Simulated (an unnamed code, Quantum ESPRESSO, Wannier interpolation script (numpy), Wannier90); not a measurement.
# 2H MnSe2 monolayer: Hall conductivities by two programs, part 2 of 2

The same cell of 2H MnSe2 monolayer goes through two programs. Which numbers are robust?

unnamed code, and Quantum ESPRESSO with Wannier90; PBE, plane waves, spinors with spin–orbit coupling; Wannier interpolation.

So far, Hall conductivity along the spin axis (e²/h): step 7 (Berry-phase sums) -0.144.

### 11. Wannier90

The subspace is chosen for smoothness across the zone with the frozen states kept; with no localisation steps the functions are the projections of the trial orbitals on that subspace.

Input file w.win:

```
num_wann = 28
num_bands = 94
exclude_bands = 1-28
dis_win_max = 21.83
dis_froz_max = 4.15
dis_num_iter = 40
dis_conv_tol = 1e-7
dis_mix_ratio = 0.8
num_iter = 0
conv_tol = 1e-6
conv_window = 4
num_print_cycles = 50
guiding_centres = true
spinors = true
spn_formatted = true
write_u_matrices = true
begin projections
f=-0.000000,-0.000000,0.500000:s;d
f=0.333333,0.666667,0.592834:s;p
f=0.333333,0.666667,0.407166:s;p
end projections
begin unit_cell_cart
ang
 3.35277894 -0.00000000 0.00000000
 -1.67638947 2.90359173 0.00000000
 0.00000000 0.00000000 16.35000000
end unit_cell_cart
begin atoms_frac
Mn -0.00000000 -0.00000000 0.50000000
Se 0.33333333 0.66666667 0.59283365
Se 0.33333333 0.66666667 0.40716635
end atoms_frac
mp_grid = 5 5 1
begin kpoints
 0.0000000000 0.0000000000 0.0000000000
 0.0000000000 0.2000000000 0.0000000000
 0.0000000000 0.4000000000 0.0000000000
 ... (the rest of the uniform mesh)
end kpoints
```

On the command line:

```console
OMP_NUM_THREADS=1 mpirun -n 4 wannier90.x w > wannier90.out
```

Wannier90's subspace iteration was stopped at its cap, which is common practice; the check of the interpolation is the first test of the model.

Read from the output:

```
gauge-invariant spread : 28.66 Å²
diagonal spread        : 0.03637 Å²
off-diagonal spread    : 10.34 Å²
total spread           : 39.03 Å²
```

Interpolated by postw90 (geninterp) along a path through the zone, the model misses the run's bands near the Fermi energy by 18 meV r.m.s. (62 meV at most).

### 12. Interpolation on dense meshes

The same sums are made on Wannier90's model.

A script takes Wannier90's subspace and gauge as they are, with no iterations of its own, and reads the exact spin matrices. Pairs of states closer than 0.02 eV are damped in the spin and orbital sums (the key broadening serves the optics alone). Meshes are rounded to multiples of the Wannier mesh, and the results are averaged over the point group, which imposes its zeros and equalities. The cell holds 16.4 Å along the normal, vacuum included. Logs give S/cm of that cell; tables and results give the sheet's conductance, and components with a current or field along the normal have no meaning. The axis is that of the majority spin, which the programs print as a positive magnetization.

Input file berry.in:

```
seed = w
model = wannier90
reduce_mesh = true
fermi_energy = 1.15397
temperature = 100
threads = 4
electrons = 19
moments = -0.000 -0.000 2.472  0.000 -0.000 -0.136  -0.000 0.000 -0.136
meshes = 55 55 1  120 120 1  180 180 1
outer_window = -13.94 21.83
frozen_window = -13.94 4.15
broadening = 0.1
plane = -0.5 -0.5 -0.0  1 0 0  0 1 0
plane_points = 61
node_window = 0.2
node_mesh = 14
```

On the command line:

```console
python berry.py berry.in
```

Elapsed: 7.2 s, on 4 threads; peak memory 0.19 GiB.

The model follows the run's bands within 1.5 eV of the Fermi energy to 18 meV r.m.s. and 62 meV at worst, inside the 50 and 400 meV that were set as limits.

On the meshes from coarse to fine the Hall conductance at 100 K reads -0.147, -0.145 and -0.145 e²/h. The last step changes it by under 1 %, so at the Fermi energy the sum has settled for this model.

On the meshes from coarse to fine the spin Hall component z:xy at 100 K reads 0.003, 0.001 and 0.001 (hbar/e) e²/h. The value is small.

### 13. The two chains compared

Potentials: norm-conserving in the unnamed code, norm-conserving in Quantum ESPRESSO (the same PseudoDojo files). Cutoffs 1040 and 1115.7 eV, self-consistent meshes 7×7×1 and 7×7×1, smearing 0.05 and 0.05 eV.

| quantity | unnamed code | Quantum ESPRESSO |
| --- | --- | --- |
| Hall conductivity, xy (e²/h) | -0.144 | -0.145 |
| spin Hall conductivity ((hbar/e) e²/h) | 0.002 | 0.001 |
| miss along the path near the Fermi energy, r.m.s. (eV) | 0.01566 | 0.0177 |

The runs together. The anomalous Hall conductivity by shift of the Fermi energy, zero at the neutral filling:

| shift of the Fermi energy (eV) | unnamed code (e²/h) | Quantum ESPRESSO (e²/h) |
| --- | --- | --- |
| -1.50 | -0.203 | -0.109 |
| -1.40 | 0.371 | 0.161 |
| -1.35 | 0.512 | 0.42 |
| -1.25 | 0.533 | 0.674 |
| -1.20 | 0.149 | 0.269 |
| -1.10 | -0.005 | 0.005 |
| -1.00 | 0.019 | 0.03 |
| -0.95 | 0.032 | 0.042 |
| -0.85 | 0.05 | 0.063 |
| -0.75 | -0.038 | -0.019 |
| -0.70 | -0.112 | -0.096 |
| -0.60 | -0.038 | -0.05 |
| -0.55 | 0.006 | -0.003 |
| -0.45 | 0.019 | 0.016 |
| -0.35 | 0.003 | 0.003 |
| -0.30 | -0.007 | -0.005 |
| -0.20 | -0.052 | -0.049 |
| -0.10 | -0.079 | -0.095 |
| -0.05 | -0.116 | -0.115 |
| 0.00 | -0.144 | -0.145 |
| 0.05 | -0.149 | -0.172 |
| 0.10 | -0.247 | -0.373 |
| 0.20 | -0.366 | -0.428 |
| 0.30 | 0.577 | 0.655 |
| 0.35 | 0.06 | -0.138 |
| 0.45 | -0.299 | -0.302 |
| 0.55 | -0.31 | -0.329 |
| 0.60 | -0.343 | -0.365 |
| 0.70 | -0.409 | -0.436 |
| 0.75 | -0.445 | -0.473 |
| 0.85 | -0.53 | -0.558 |
| 0.95 | -0.635 | -0.656 |
| 1.00 | -0.696 | -0.715 |
| 1.10 | -0.847 | -0.851 |
| 1.20 | -0.868 | -0.861 |
| 1.25 | -0.249 | -0.289 |
| 1.35 | -1.60 | -1.36 |
| 1.40 | -1.13 | -1.01 |
| 1.50 | 0.528 | 0.25 |

### 14. Size in conductance quanta

The log gives -34.3 S/cm for a cell 16.35 Å high. A sheet's conductance is that value times the height: -34.3 S/cm × 16.35×10⁻⁸ cm = -0.560×10⁻⁵ S. One quantum is e²/h = 3.874×10⁻⁵ S, so the sheet carries -0.145 e²/h, whatever the vacuum.

### 15. Results

```yaml
hall_conductivity_xy_dft: -0.144 e²/h
hall_conductivity_xy_quantum_espresso: -0.145 e²/h
spin_hall_conductivity_dft: 0.002 (hbar/e) e²/h
spin_hall_conductivity_quantum_espresso: 0.001 (hbar/e) e²/h
```

**Reading.** The Hall conductivities, -0.144 and -0.145, differ by 0.69 % of the larger, which lies inside the last mesh step of the sums (0.033), so no difference between the programs is shown. At the Fermi energy the spin Hall values are small in both programs, 0.002 and 0.001. In doubt for the unnamed code: the Hall value (not converged in the mesh) and the spin Hall value (on the coarsest mesh the averaging over the point group removed a part that isn't small against it). A shift of the Fermi energy by ±0.1 eV moves the largest component of the unnamed-code model between -0.247 and -0.079 e²/h, so doping, disorder or another functional can change it much. Over the scan the two curves (xy) lie furthest apart at a shift of 1.45 eV (-0.643 against -0.333), which is 19 % of the larger curve's peak. Both models are summed by one script on like meshes, so this tests the states and the Wannier functions, not the sum. The spin operators differ too: projected for the unnamed code, exact for Quantum ESPRESSO. The self-consistent runs give net moments of 2.22 and 2.22 μB a cell. In the results only the spin Hall component with the spin along the moments is given; where spin–orbit splittings are small, it also hangs on the damping of close pairs (0.02 eV here). Only the intrinsic part is computed; wherever there are carriers, scattering adds side-jump and skew parts of either sign. The typed magnetic state was kept; it was not shown to be the lowest, and a real sample may order otherwise.

[Logs and program files are shortened in this print: banners, set-up blocks, solver, clock and traceback lines can be left out without a mark of their own.]

[Logs are printed without paths, hosts, clocks, repeated set-up lines and the standing remarks that a program may print on its own settings, such as how far it seeks lower states.]

[Hosts, paths, dates, database ids (printed as entryN), source tags and the programs' standing remarks are cut or masked in the printed files.]

[Where a cell is said to come from a database of computed structures, the database is the Materials Project.]

[Lattice constants of own cells that a recipe calls measured were typed without a cited source.]

[This study's Quantum ESPRESSO runs used version 7.5.]
